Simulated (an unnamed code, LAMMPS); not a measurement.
# How settings change the result for liquid Zn38Se23S15 at 2420 K (76 atoms), part 2 of 3

Aim: see how far forces, energy and pressure of liquid Zn38Se23S15 at 2420 K (76 atoms) move when the settings change, and what each change costs. A setting counts as converged where the r.m.s. difference of forces stays under 1 % of the r.m.s. force.

unnamed code; Kohn-Sham DFT, PBE, PAW (set soft_2, large core), plane waves.

The cell: 38 Zn, 23 Se and 15 S. The network of bonds at the start is that of the classical potential that made the cell. Only the Γ point is sampled in the main run, in a cell whose shortest periodic width is 12 Å.

So far. Step 4 (Functional PBEsol): Forces differ from the reference by 60 meV/Å r.m.s., 7.5 % of their size; the pressure by -3.1 GPa.

### Step 5. K-mesh 2×2×2

A denser mesh tests the sampling of the Brillouin zone.

This step: Kohn-Sham DFT, PBE, PAW (set soft_2, large core), plane waves (unnamed code).

Input file input.yaml:

```yaml
crystal:
  lattice:
    - [11.9218, 0.0, 0.0]
    - [0.0, 11.9218, 0.0]
    - [0.0, 0.0, 11.9218]
  atoms:
    [... the 76 atom lines of step 3 ...]
kpoints:
  mp_grid: { grid: [2, 2, 2] }
hamiltonian:
  xc: pbe
  pseudopotentials: { kind: paw, core: large }
scf:
  occupations: { method: gaussian, width: 0.025 }
output:
  forces: true
  stress: true
  populations: intrinsic
  dos:
    method: { smearing: { sigma: 0.15 } }
    de: 0.1
    projected: { site_lists: { S: [S], Se: [Se], Zn: [Zn] } }
  eigenvalues: true
```

On the command line:

```bash
$ dft run input.yaml --threads 8 --pin off --max-ram 15872MiB --backend cpu --events-out ev --progress --plain --runs-dir out
```

Log:

```text
[...]
Crystal: 76 atoms, lattice volume = 1694.437 Å³
Basis set: ecut = 420 eV, 33059 PW (Γ), exchange–correlation on 160×160×160 points (8 copies of the dense FFT grid, shifted against one another)
Bands: 418, of which v1, the nominal top of the filled ones, is band 342 counted from 1 (341 counted from 0)
Symmetry: 1 space group operations
[...]
k-points: 8
[...]
SCF iter   1: F=—  HF=-198963.662045 eV  |F-HF|=—  |Δ(HF+E_count)|=         —  Δρ=4.20e-2  dr2=1.24e2  ethr=3.10e-3  ⟨swp⟩=9.1  Hψ=17392  notcnv=0  defer=163
[...]
SCF iter  18: F=—  HF=-198949.889094 eV  |F-HF|=—  |Δ(HF+E_count)|=   2.25e-8  Δρ=2.43e-6  dr2=1.93e-7  ethr=9.39e-11  ⟨swp⟩=2.0  Hψ=5225  notcnv=0  defer=529
SCF iter  19: F=-198949.889094 eV  HF=-198949.889094 eV  |F-HF|=8.25e-8  |Δ(HF+E_count)|=   1.12e-8  Δρ=1.52e-6  dr2=8.65e-8  ethr=1.46e-11  ⟨swp⟩=14.9  Hψ=19715  notcnv=0
SCF 1 converged in 19 iterations: F = -198949.889094 eV  dr2 = 8.65e-8
[...]
SCF converged after 19 iterations
Free energy (F): -198949.889094 eV
[...]
Internal energy: -198949.873016 eV  (E = F + TS)
E sigma→0 (E₀):  -198949.881055 eV
Entropy (-TS):   -0.016078 eV (-0.212 meV/atom)
Fermi energy:    6.029488 eV
[...]
Σ components = -198949.889094   (vs F -198949.889094, Δ=0.00e0)
--- Forces (eV/Å), atoms counted from 1 ---
  atom   1  Zn    -0.57839083    -0.87390038    -0.14031026
  atom   2  Zn     0.85458072     1.83674177    -0.33990134
  atom   3  Zn     0.07757987    -0.47422803     0.65567804
  atom   4  Zn    -0.15467177     1.26320644    -0.57422881
[...]
atom  76  S     -0.07006493     0.64000344     0.96674809
  max |Σ_I F_I| component: 5.63e-5 eV/Å
--- Stress (GPa, compression-positive) ---
       -0.769684      -0.347128      -0.744238
       -0.347129       0.099173      -0.766630
       -0.744238      -0.766630      -2.757364
  P = ⅓ Tr σ = -1.1426 GPa (-11.426 kbar)
--- Band table (eV; the first three rows and the last of 8) ---
[...]
--- intrinsic populations: 76 sites ---
  site symbol       q [e]
     0     Zn     11.0303
     1     Zn     10.8570
     2     Zn     11.0787
[...]
75      S      7.0162
  spilling = -0.000000 (of n_electrons = 684.000000)
```

Wall time 4.5 min (8 threads of Arm Neoverse V1, shared host); peak memory 12 GiB.

The program notes that it cut back its work space to fit the memory limit.

Forces differ from the reference by 99 meV/Å r.m.s., 12 % of their size, far over a tolerance of 1 %; the energy by -6.0 meV/atom and the pressure by -0.056 GPa. It took 4.5 min and 19 cycles; the reference's time can't be set against it, since the two runs asked for unlike analyses. This is the tighter run, so the reference isn't converged in this setting (nor is this run shown to be).

### Step 6. Accuracy high

The program's preset is set to high. The cutoff stays at 420 eV, so this doesn't test the plane-wave basis.

input.yaml: that of step 5 with these lines changed.

```diff
@@ -8,3 +8,3 @@
 kpoints:
-  mp_grid: { grid: [2, 2, 2] }
+  mp_grid: { grid: [1, 1, 1] }
 hamiltonian:
@@ -23 +23,2 @@
   eigenvalues: true
+accuracy: high
```

Log:

```text
[...]
Crystal: 76 atoms, lattice volume = 1694.437 Å³
Basis set: ecut = 420 eV, 33059 PW (Γ), exchange–correlation on 180×180×180 points (8 copies of the dense FFT grid, shifted against one another)
Bands: 418, of which v1, the nominal top of the filled ones, is band 342 counted from 1 (341 counted from 0)
Symmetry: 1 space group operations
[...]
k-points: 1
[...]
SCF iter   1: F=—  HF=-198963.532749 eV  |F-HF|=—  |Δ(HF+E_count)|=         —  Δρ=4.22e-2  dr2=1.28e2  ethr=3.10e-3  ⟨swp⟩=9.0  Hψ=2189  notcnv=0  defer=13
[...]
SCF iter  26: F=—  HF=-198949.430992 eV  |F-HF|=—  |Δ(HF+E_count)|=  2.33e-10  Δρ=1.87e-7  dr2=1.46e-9  ethr=1.00e-12  ⟨swp⟩=2.0  Hψ=369  notcnv=0
SCF iter  27: F=-198949.430992 eV  HF=-198949.430992 eV  |F-HF|=6.69e-10  |Δ(HF+E_count)|=  8.73e-11  Δρ=1.24e-7  dr2=7.16e-10  ethr=1.00e-12  ⟨swp⟩=4.0  Hψ=1400  notcnv=0
SCF 1 converged in 27 iterations: F = -198949.430992 eV  dr2 = 7.16e-10
[...]
SCF converged after 27 iterations
Free energy (F): -198949.430992 eV
[...]
Internal energy: -198949.400952 eV  (E = F + TS)
E sigma→0 (E₀):  -198949.415972 eV
Entropy (-TS):   -0.030040 eV (-0.395 meV/atom)
Fermi energy:    6.024867 eV
[...]
Σ components = -198949.430992   (vs F -198949.430992, Δ=0.00e0)
--- Forces (eV/Å), atoms counted from 1 ---
  atom   1  Zn    -0.59844129    -1.02042496    -0.23009835
  atom   2  Zn     0.83000403     1.75873618    -0.32303614
  atom   3  Zn     0.07215582    -0.52663492     0.71504693
  atom   4  Zn    -0.14347369     1.35660129    -0.59056074
[...]
atom  76  S     -0.38410170     0.60296816     1.11481661
  max |Σ_I F_I| component: 7.16e-6 eV/Å
--- Stress (GPa, compression-positive) ---
       -0.722086      -0.417334      -0.649708
       -0.417334       0.234590      -0.964193
       -0.649708      -0.964193      -2.773219
  P = ⅓ Tr σ = -1.0869 GPa (-10.869 kbar)
--- Band table (eV) ---
[...]
--- intrinsic populations: 76 sites ---
  site symbol       q [e]
     0     Zn     11.0452
     1     Zn     10.8534
     2     Zn     11.0525
[...]
75      S      7.0277
  spilling = -0.000000 (of n_electrons = 684.000000)
```

Wall time 35 s (8 threads); peak memory 2.4 GiB.

Forces differ from the reference by 0.013 meV/Å r.m.s., 0.0016 % of their size, well within a tolerance of 1 %.

### Step 7. Support functions medium

The cell is solved in localised support functions.

This step: Kohn-Sham DFT, PBE, PAW (set soft_2, large core), localised support functions (medium) (unnamed code).

input.yaml, the sections that differ from step 6:

```yaml
scf:
  occupations: { method: gaussian, width: 0.025 }
  eigensolver: { kind: { support_functions: { accuracy: medium } } }
  max_iter: 150
output:
  forces: true
  stress: true
  populations: true
  dos:
    method: { smearing: { sigma: 0.15 } }
    de: 0.1
    projected: { site_lists: { S: [S], Se: [Se], Zn: [Zn] } }
# crystal, kpoints, hamiltonian: as in step 6
# accuracy: removed
```

Log:

```text
Warning: scf.eigensolver.kind.support_functions: disabling space-group detection — the functions' gradient is summed over unrotated k-points, so no spatial operation reduces the k-mesh or symmetrises the density; time reversal is kept, so that k and −k are solved as one point where they differ and the mesh holds both, and exact exchange and, on two spinor components, a DFT+U term hold to it where the run has them: [...]
settings of this run that can trade accuracy for cost: scf.eigensolver.kind.support_functions [...]
[...]
Crystal: 76 atoms, lattice volume = 1694.437 Å³
Basis set: ecut = 420 eV, 33059 PW (Γ), exchange–correlation on 160×160×160 points (8 copies of the dense FFT grid, shifted against one another)
Bands: 411, of which v1, the nominal top of the filled ones, is band 342 counted from 1 (341 counted from 0)
Symmetry: 1 space group operations
k-points: 1
[...]
SCF iter   1: F=—  HF=-198890.048662 eV  |F-HF|=—  |Δ(HF+E_count)|=         —  Δρ=4.87e-2  dr2=8.00e1  ethr=1.00e-1
[...]
SCF iter  16: F=—  HF=-198949.503944 eV  |F-HF|=—  |Δ(HF+E_count)|=   3.09e-3  Δρ=1.30e-5  dr2=2.57e-6  ethr=1.63e-9  κ⁻¹=9.2e-5(r=7)
SCF iter  17: F=-198949.506505 eV  HF=-198949.506506 eV  |F-HF|=1.20e-6  |Δ(HF+E_count)|=   2.56e-3  Δρ=8.10e-6  dr2=9.33e-7  ethr=3.76e-10
SCF 1 converged in 17 iterations: F = -198949.553655 eV  dr2 = 9.33e-7
[...]
output.dos: on the support functions the solved levels are converged up to 3.326 eV from the Fermi level, so that the curves end at 2.523 eV, below the run's highest bands: a larger scf.n_extra_bands or scf.max_iter (beside forces or a stress its default or more) can extend them
SCF converged after 17 iterations
Stability not checked: this state was not tested for a lower state beside it, because the mixer in use, unlike msr1, does not test its closes by its own steps (another_mixer; see scf.mixing.algorithm and scf.lower_state_search)
Free energy (F): -198949.553655 eV
[...]
Internal energy: -198949.523850 eV  (E = F + TS)
E sigma→0 (E₀):  -198949.538753 eV
Entropy (-TS):   -0.029804 eV (-0.392 meV/atom)
Fermi energy:    6.024424 eV
[...]
Σ components = -198949.553655   (vs F -198949.553655, Δ=0.00e0)
--- Forces (eV/Å), atoms counted from 1 ---
  atom   1  Zn    -0.59839873    -1.01976207    -0.22899997
  atom   2  Zn     0.83018689     1.76011203    -0.32303077
  atom   3  Zn     0.07228641    -0.52789823     0.71479612
  atom   4  Zn    -0.14283454     1.35675530    -0.59004404
[...]
atom  76  S     -0.38411563     0.60279891     1.11638362
  max |Σ_I F_I| component: 4.68e-3 eV/Å
--- Stress (GPa, compression-positive) ---
       -0.716108      -0.417902      -0.649651
       -0.417902       0.239652      -0.964950
       -0.649652      -0.964949      -2.765799
  P = ⅓ Tr σ = -1.0808 GPa (-10.808 kbar)
--- Band table (eV) ---
[...]
guard bands above this table: 26 of the run's 411 bands (output.publish_guard_bands: true publishes all)
--- Löwdin populations: 76 sites ---
  site symbol       q [e]
     0     Zn     10.9984
     1     Zn     10.8237
     2     Zn     11.0158
[...]
75      S      6.7962
  spilling = 0.013362 (of n_electrons = 684.000000)
[...]
```

The job ended after 98 s (8 threads; peak memory 2.7 GiB; 13 min of CPU time).

The program notes that the band table was not solved further than the SCF left it and it switched symmetry off.

Keys that differ from the reference: support_functions.accuracy = "medium" and scf.max_iter = 150.

Forces differ from the reference by 0.74 meV/Å r.m.s., 0.091 % of their size, well within a tolerance of 1 %; the energy by -1.6 meV/atom. It took 98 s and 17 cycles; the reference's time can't be set against it, since the two runs asked for unlike analyses.

### Step 8. Own harder PAW set (660 eV)

The potentials are swapped, which tests an error that a higher cutoff doesn't remove. The valence count goes from 684 to 1218 electrons, so the frozen core changes too. Besides, the cutoff goes from 420 to 660 eV.

This step: Kohn-Sham DFT, PBE, PAW (dft set), plane waves (unnamed code).

input.yaml, the sections that differ from step 7:

```yaml
hamiltonian:
  xc: pbe
  pseudopotentials: { kind: paw, source: dft }
scf:
  occupations: { method: gaussian, width: 0.025 }
output:
  forces: true
  stress: true
  populations: intrinsic
  dos:
    method: { smearing: { sigma: 0.1 } }
    de: 0.1
    projected: { site_lists: { S: [S], Se: [Se], Zn: [Zn] } }
  eigenvalues: true
# crystal, kpoints: as in step 7
```

Log:

```text
[...]
Crystal: 76 atoms, lattice volume = 1694.437 Å³
Basis set: ecut = 660 eV, 65117 PW (Γ), exchange–correlation on 240×240×240 points (8 copies of the dense FFT grid, shifted against one another)
Bands: 731, of which v1, the nominal top of the filled ones, is band 609 counted from 1 (608 counted from 0)
Symmetry: 1 space group operations
[...]
k-points: 1
[...]
SCF iter   1: F=—  HF=-423763.080396 eV  |F-HF|=—  |Δ(HF+E_count)|=         —  Δρ=1.03e-1  dr2=6.02e2  ethr=3.10e-3  ⟨swp⟩=7.0  Hψ=2848  notcnv=0  defer=37
[...]
SCF iter  23: F=—  HF=-423675.890372 eV  |F-HF|=—  |Δ(HF+E_count)|=   1.01e-8  Δρ=1.93e-6  dr2=1.23e-7  ethr=1.86e-11  ⟨swp⟩=2.0  Hψ=1213  notcnv=0  defer=109
SCF iter  24: F=-423675.890372 eV  HF=-423675.890372 eV  |F-HF|=4.37e-8  |Δ(HF+E_count)|=   1.29e-8  Δρ=1.24e-6  dr2=5.31e-8  ethr=8.21e-12  ⟨swp⟩=12.0  Hψ=4003  notcnv=0
SCF 1 converged in 24 iterations: F = -423675.890372 eV  dr2 = 5.31e-8
[...]
SCF converged after 24 iterations
Free energy (F): -423675.890372 eV
[...]
Internal energy: -423675.860337 eV  (E = F + TS)
E sigma→0 (E₀):  -423675.875354 eV
Entropy (-TS):   -0.030035 eV (-0.395 meV/atom)
Fermi energy:    8.020377 eV
[...]
Σ components = -423675.890372   (vs F -423675.890372, Δ=0.00e0)
--- Forces (eV/Å), atoms counted from 1 ---
  atom   1  Zn    -0.59562430    -1.01961195    -0.22971157
  atom   2  Zn     0.82555200     1.75370182    -0.32327650
  atom   3  Zn     0.07131609    -0.52637675     0.71433660
  atom   4  Zn    -0.14424943     1.35684794    -0.59144758
[...]
atom  76  S     -0.38377654     0.60314057     1.11340269
  max |Σ_I F_I| component: 3.21e-5 eV/Å
--- Stress (GPa, compression-positive) ---
       -0.715524      -0.417107      -0.650658
       -0.417107       0.243465      -0.963974
       -0.650658      -0.963974      -2.762997
  P = ⅓ Tr σ = -1.0784 GPa (-10.784 kbar)
--- Band table (eV) ---
[...]
--- intrinsic populations: 76 sites ---
  site symbol       q [e]
     0     Zn     19.0670
     1     Zn     18.8688
     2     Zn     19.0579
[...]
75      S      7.0242
  spilling = 0.000000 (of n_electrons = 1218.000000)
```

Run time: 1.9 min. Hardware: 8 threads; peak memory 6.2 GiB.

Keys that differ from the reference: hamiltonian.pseudopotentials.core removed and hamiltonian.pseudopotentials.source = "dft".

Forces differ from the reference by 1.9 meV/Å r.m.s., 0.24 % of their size. It took 1.9 min and 24 cycles; the reference's time can't be set against it, since the two runs asked for unlike analyses.

### Step 9. Dispersion D3(BJ)

Semilocal functionals miss long-range dispersion, so a term for it is added. Such a term doesn't depend on the density, so the levels stay.

This step: Kohn-Sham DFT, PBE+D3(BJ), PAW (set soft_2, large core), plane waves (unnamed code).

input.yaml, the sections that differ from step 8:

```yaml
hamiltonian:
  xc: pbe
  pseudopotentials: { kind: paw, core: large }
  dispersion: d3bj
output:
  forces: true
  stress: true
  populations: true
  dos:
    method: { smearing: { sigma: 0.15 } }
    de: 0.1
    projected: { site_lists: { S: [S], Se: [Se], Zn: [Zn] } }
  eigenvalues: true
# crystal, kpoints, scf: as in step 8
```

Log:

```text
[...]
Crystal: 76 atoms, lattice volume = 1694.437 Å³
Basis set: ecut = 420 eV, 33059 PW (Γ), exchange–correlation on 160×160×160 points (8 copies of the dense FFT grid, shifted against one another)
Bands: 418, of which v1, the nominal top of the filled ones, is band 342 counted from 1 (341 counted from 0)
Symmetry: 1 space group operations
[...]
k-points: 1
[...]
SCF iter   1: F=—  HF=-198986.664307 eV  |F-HF|=—  |Δ(HF+E_count)|=         —  Δρ=4.22e-2  dr2=1.28e2  ethr=3.10e-3  ⟨swp⟩=9.0  Hψ=2189  notcnv=0  defer=13
[...]
SCF iter  20: F=—  HF=-198972.562582 eV  |F-HF|=—  |Δ(HF+E_count)|=   6.27e-8  Δρ=2.82e-6  dr2=3.45e-7  ethr=1.89e-10  ⟨swp⟩=2.0  Hψ=657  notcnv=0  defer=65
SCF iter  21: F=-198972.562582 eV  HF=-198972.562582 eV  |F-HF|=8.52e-8  |Δ(HF+E_count)|=   3.56e-8  Δρ=1.57e-6  dr2=9.23e-8  ethr=1.46e-11  ⟨swp⟩=13.0  Hψ=2749  notcnv=0
SCF 1 converged in 21 iterations: F = -198972.562582 eV  dr2 = 9.23e-8
[...]
SCF converged after 21 iterations
Free energy (F): -198972.562582 eV
[...]
Internal energy: -198972.532544 eV  (E = F + TS)
E sigma→0 (E₀):  -198972.547563 eV
Entropy (-TS):   -0.030038 eV (-0.395 meV/atom)
Fermi energy:    6.024870 eV
[...]
Σ components = -198972.562582   (vs F -198972.562582, Δ=0.00e0)
--- Forces (eV/Å), atoms counted from 1 ---
  atom   1  Zn    -0.60465906    -1.02685054    -0.23483475
  atom   2  Zn     0.83476748     1.76235226    -0.33275783
  atom   3  Zn     0.07199895    -0.53713074     0.71017616
  atom   4  Zn    -0.14491388     1.34822732    -0.58630536
[...]
atom  76  S     -0.38367523     0.60816684     1.11049386
  max |Σ_I F_I| component: 2.32e-5 eV/Å
--- Stress (GPa, compression-positive) ---
       -3.004317      -0.412295      -0.655139
       -0.412295      -2.050853      -0.969197
       -0.655139      -0.969197      -5.063040
  P = ⅓ Tr σ = -3.3727 GPa (-33.727 kbar)
--- Band table (eV) ---
[...]
--- Löwdin populations: 76 sites ---
  site symbol       q [e]
     0     Zn     10.9985
     1     Zn     10.8237
     2     Zn     11.0160
[...]
75      S      6.7961
  spilling = 0.013366 (of n_electrons = 684.000000)
```

The job ended after 28 s (8 threads; peak memory 2.3 GiB).

Forces differ from the reference by 8.2 meV/Å r.m.s., 1.0 % of their size; the pressure by -2.3 GPa.

### Step 10. Support functions low

The cell is solved in localised support functions.

This step: Kohn-Sham DFT, PBE, PAW (set soft_2, large core), localised support functions (low) (unnamed code).

input.yaml, the sections that differ from step 9:

```yaml
hamiltonian:
  xc: pbe
  pseudopotentials: { kind: paw, core: large }
scf:
  occupations: { method: gaussian, width: 0.025 }
  eigensolver: { kind: { support_functions: { accuracy: low } } }
  max_iter: 150
output:
  forces: true
  stress: true
  populations: true
  dos:
    method: { smearing: { sigma: 0.15 } }
    de: 0.1
    projected: { site_lists: { S: [S], Se: [Se], Zn: [Zn] } }
# crystal, kpoints: as in step 9
```

Log:

```text
[...]
Crystal: 76 atoms, lattice volume = 1694.437 Å³
Basis set: ecut = 420 eV, 33059 PW (Γ), exchange–correlation on 160×160×160 points (8 copies of the dense FFT grid, shifted against one another)
Bands: 411, of which v1, the nominal top of the filled ones, is band 342 counted from 1 (341 counted from 0)
Symmetry: 1 space group operations
k-points: 1
[...]
SCF iter   1: F=—  HF=-198890.048662 eV  |F-HF|=—  |Δ(HF+E_count)|=         —  Δρ=4.87e-2  dr2=8.00e1  ethr=1.00e-1
[...]
SCF iter  14: F=—  HF=-198949.496960 eV  |F-HF|=—  |Δ(HF+E_count)|=   5.04e-3  Δρ=4.34e-5  dr2=3.23e-5  ethr=1.39e-8  κ⁻¹=1.9e-4(r=7)
SCF iter  15: F=-198949.500839 eV  HF=-198949.500857 eV  |F-HF|=1.74e-5  |Δ(HF+E_count)|=   3.90e-3  Δρ=3.05e-5  dr2=1.11e-5  ethr=4.72e-9
SCF 1 converged in 15 iterations: F = -198949.553681 eV  dr2 = 1.11e-5
[...]
SCF converged after 15 iterations
[...]
Free energy (F): -198949.553681 eV
[...]
Internal energy: -198949.523921 eV  (E = F + TS)
E sigma→0 (E₀):  -198949.538801 eV
Entropy (-TS):   -0.029760 eV (-0.392 meV/atom)
Fermi energy:    6.024486 eV
[...]
Σ components = -198949.553681   (vs F -198949.553681, Δ=0.00e0)
--- Forces (eV/Å), atoms counted from 1 ---
  atom   1  Zn    -0.59860419    -1.01982468    -0.22901182
  atom   2  Zn     0.83008670     1.76019088    -0.32309411
  atom   3  Zn     0.07229292    -0.52797630     0.71470680
  atom   4  Zn    -0.14275728     1.35658003    -0.58980213
[...]
atom  76  S     -0.38421461     0.60271184     1.11656628
  max |Σ_I F_I| component: 4.56e-3 eV/Å
--- Stress (GPa, compression-positive) ---
       -0.715510      -0.417989      -0.649772
       -0.417989       0.240330      -0.965038
       -0.649773      -0.965038      -2.765067
  P = ⅓ Tr σ = -1.0801 GPa (-10.801 kbar)
--- Band table (eV) ---
[...]
--- Löwdin populations: 76 sites ---
  site symbol       q [e]
     0     Zn     10.9984
     1     Zn     10.8236
     2     Zn     11.0158
[...]
75      S      6.7962
  spilling = 0.013361 (of n_electrons = 684.000000)
[...]
```

Wall time 85 s (8 threads); peak memory 2.7 GiB; 11 min of CPU time.

Keys that differ from the reference: support_functions.accuracy = "low" and scf.max_iter = 150.

Forces differ from the reference by 0.80 meV/Å r.m.s., 0.098 % of their size, well within a tolerance of 1 %; the energy by -1.6 meV/atom. It took 85 s and 15 cycles; the reference's time can't be set against it, since the two runs asked for unlike analyses.

[end of part 2 of 3]

[Logs are printed without paths, hosts, clocks, repeated set-up lines and the standing remarks that a program may print on its own settings, such as how far it seeks lower states.]

[Hosts, paths, dates, database ids (printed as entryN), source tags and the programs' standing remarks are cut or masked in the printed files.]
